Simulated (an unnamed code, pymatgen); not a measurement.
**What cell gives these lines?**

Radiation: Cu Kα (mean) X-rays, λ = 1.54184 Å. One phase. Its formula is Cd2CoN2. Its calculated density is 7.39 g/cm³.

Calculated pattern (pymatgen): kinematic powder X-ray diffraction, neutral independent atoms without anomalous dispersion, Lorentz-polarisation factor of an unpolarised beam without monochromator, no thermal factor. Listed are lines of intensity 0.1 or more between 5° and 90°, the first 20.

```
2θ (°)   d (Å)      I
15.119  5.8602    0.3
26.884  3.3163   10.6
30.509  2.9301   13.4
34.644  2.5892  100.0
36.760  2.4449   68.5
39.956  2.2564    0.1
46.489  1.9534   10.9
46.823  1.9402    4.5
48.494  1.8772   13.7
52.965  1.7288   22.3
60.382  1.5330    2.5
60.683  1.5261   18.4
61.538  1.5070    5.9
62.364  1.4890    6.1
63.499  1.4651    1.8
64.850  1.4378   31.1
73.095  1.2946   10.2
73.349  1.2907    2.1
75.679  1.2567    4.1
78.194  1.2224    6.6
```

Find the lattice, the cell and the symmetry.

The lines index on tetragonal axes, where 1/d² = (h² + k²)/a² + l²/c². Least squares over the listed lines gives 1/a² = 0.083647 and 1/c² = 0.007280 Å⁻².

```
2θ (°)  1/d² obs  hkl  1/d² calc
15.119   0.02912  002    0.02912
26.884   0.09092  101    0.09093
30.509   0.11648  004    0.11648
34.644   0.14916  103    0.14916
36.760   0.16729  110    0.16729
39.956   0.19641  112    0.19641
46.489   0.26207  006    0.26207
46.823   0.26564  105    0.26564
48.494   0.28377  114    0.28377
52.965   0.33458  200    0.33459
60.382   0.42552  211    0.42551
60.683   0.42937  116    0.42937
61.538   0.44036  107    0.44036
62.364   0.45106  204    0.45106
63.499   0.46590  008    0.46591
64.850   0.48376  213    0.48375
73.095   0.59666  206    0.59666
73.349   0.60023  215    0.60023
75.679   0.63320  118    0.63320
78.194   0.66917  220    0.66918
```

Cell: a = 3.4576 Å, c = 11.7204 Å; volume 140.1 Å³.

All indices obey h+k+l=2n, so the lattice is body-centred (I). The space group sets no further condition on zones or rows. Absences alone leave I4, I-4, I4/m, I422, I4mm, I-4m2, I-42m and I4/mmm; intensities must choose among them.

Z = ρV/(1.6605 M) = 7.39 × 140.1/(1.6605 × 311.77) = 2.00, so Z = 2.

Structure used (Cd2CoN2, I4/mmm (no. 139)):

| site | atom | x | y | z |
| --- | --- | --- | --- | --- |
| 4e | Cd | 1/2 | 1/2 | 0.1473 |
| 2a | Co | 0 | 0 | 0 |
| 4e | N | 1/2 | 1/2 | 0.3484 |

The structure is made up (other elements in a known structure type) and was relaxed with DFT (PBE) in that symmetry; it need not be stable.

Run times and hardware (Cd2CoN2), all on 4 threads of Arm Neoverse V1, shared host:

| program | run | level | atoms | k-mesh | cutoff | wall time |
| --- | --- | --- | --- | --- | --- | --- |
| pymatgen | X-ray powder pattern | – | – | – | – | 1.5 s |
| unnamed code | cell relaxation | PBE, spin-polarised | 5 | 11×11×11 | 420 eV | 2.6 min |

[Logs are printed without paths, hosts, clocks, repeated set-up lines and the standing remarks that a program may print on its own settings, such as how far it seeks lower states.]

[A formula made up here can match a known compound.]
